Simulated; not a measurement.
# NaVS3 (model cell, started as cubic perovskite with V in the octahedra), mode at Γ of 120.0i cm⁻¹, pattern of space group no. 8: energy from the parent against largest atomic shift, fitted and tested on a withheld row

System: NaVS3 (model cell, started as cubic perovskite with V in the octahedra), mode at Γ of 120.0i cm⁻¹, pattern of space group no. 8, 1 Na, 1 V and 3 S in the cell. Cell as run: a = 4.332, b = 4.332, c = 5.603 Å, angles 90.0, 90.0, 90.0°, 5 atoms. From the study “NaVS3 in P4mm, a phase reached by a soft mode: a soft mode frozen in”.

Method: DFT PBEsol, scalar-relativistic, plane waves, PAW; PAW set soft_1. Settings shared by all rows: cutoff 420 eV, 8×8×6 k-mesh, Methfessel-Paxton occupations, smearing width 0.2 eV. Each path keeps the symmetry of its pattern, so a lower phase may lie along a pattern not tried. The phonon runs are without spin polarisation, although V often carries a moment. The starting cell was built on a prototype and not taken from a measurement, so the phase need not exist.

Computed values, one withheld:

| largest atomic shift (Å) | energy from the parent (meV/atom) |
| --- | --- |
| 0 | 0.00 |
| 0.04 | -0.73 |
| 0.08 | -2.67 |
| 0.14 | -6.18 |
| 0.22 | ? |
| 0.32 | 14.50 |

Q: Fit the rows given and predict the energy from the parent at largest atomic shift = 0.22 Å.

**Law.** Measured from the parent, where it is zero, the energy is expanded in even powers of the amplitude, as for a mode whose two signs are alike. In symbols, E = c2 u² + c4 u⁴ + c6 u⁶, with energy from the parent in meV/atom.

**Fit.** Least squares on 4 rows gives c2 = -469.464, c4 = 8314.41 and c6 = -22919.7.

| largest atomic shift (Å) | computed | fit | computed − fit |
| --- | --- | --- | --- |
| 0.04 | -0.73 | -0.730 | 0.000 |
| 0.08 | -2.67 | -2.670 | 0.000 |
| 0.14 | -6.18 | -6.180 | 0.000 |
| 0.32 | 14.50 | 14.500 | 0.000 |

The quadratic term is negative, so the parent is unstable along this mode; the fit's minimum lies at u = 0.181 Å, 7.26 meV/atom down.

**Prediction.** At largest atomic shift = 0.22 Å the law predicts -5.844 meV/atom. The computed value is -6.60 meV/atom, 0.756 below the prediction (12.9 % of it). The row lies between fitted rows, so this is an interpolation.

So the prediction fails: the law follows the fitted rows but not this one.

Measured cost of this study's runs, whether or not they are used above (PBEsol, NaVS3, cutoff 420 eV), all on 8 threads of Arm Neoverse V2, shared host:

| run | atoms | k-mesh | q-mesh | runs | wall time |
| --- | --- | --- | --- | --- | --- |
| SCF | 5 | 4×4×4 | – | 1 | 0.5 s |
| cell relaxation | 5 | 8×8×8 | – | 2 | 1.8 to 4.3 s each |
| DFPT phonons | 5 | 8×8×8 | – | 1 | 17 s |
| DFPT phonons | 5 | 8×8×8 | 4×4×4 | 1 | 6.3 min |
| SCF | 10 | 8×8×8 | – | 20 | 1.9 to 8.4 s each |
| cell relaxation | 10 | 8×8×8 | – | 7 | 8.7 s to 3.1 min each |
| DFPT phonons | 10 | 8×8×8 | – | 3 | 5.2 to 6.5 min each |
| SCF | 20 | 8×6×4 | – | 6 | 16 to 19 s each |
| cell relaxation | 20 | 8×6×4 | – | 1 | 7.1 min |
| cell relaxation | 5 | 8×8×6 | – | 1 | 9.3 s |
| DFPT phonons | 5 | 8×8×6 | – | 1 | 30 s |
| SCF | 5 | 8×8×6 | – | 6 | 2 to 3.9 s each |

[Hosts, paths, dates, database ids (printed as entryN), source tags and the programs' standing remarks are cut or masked in the printed files.]
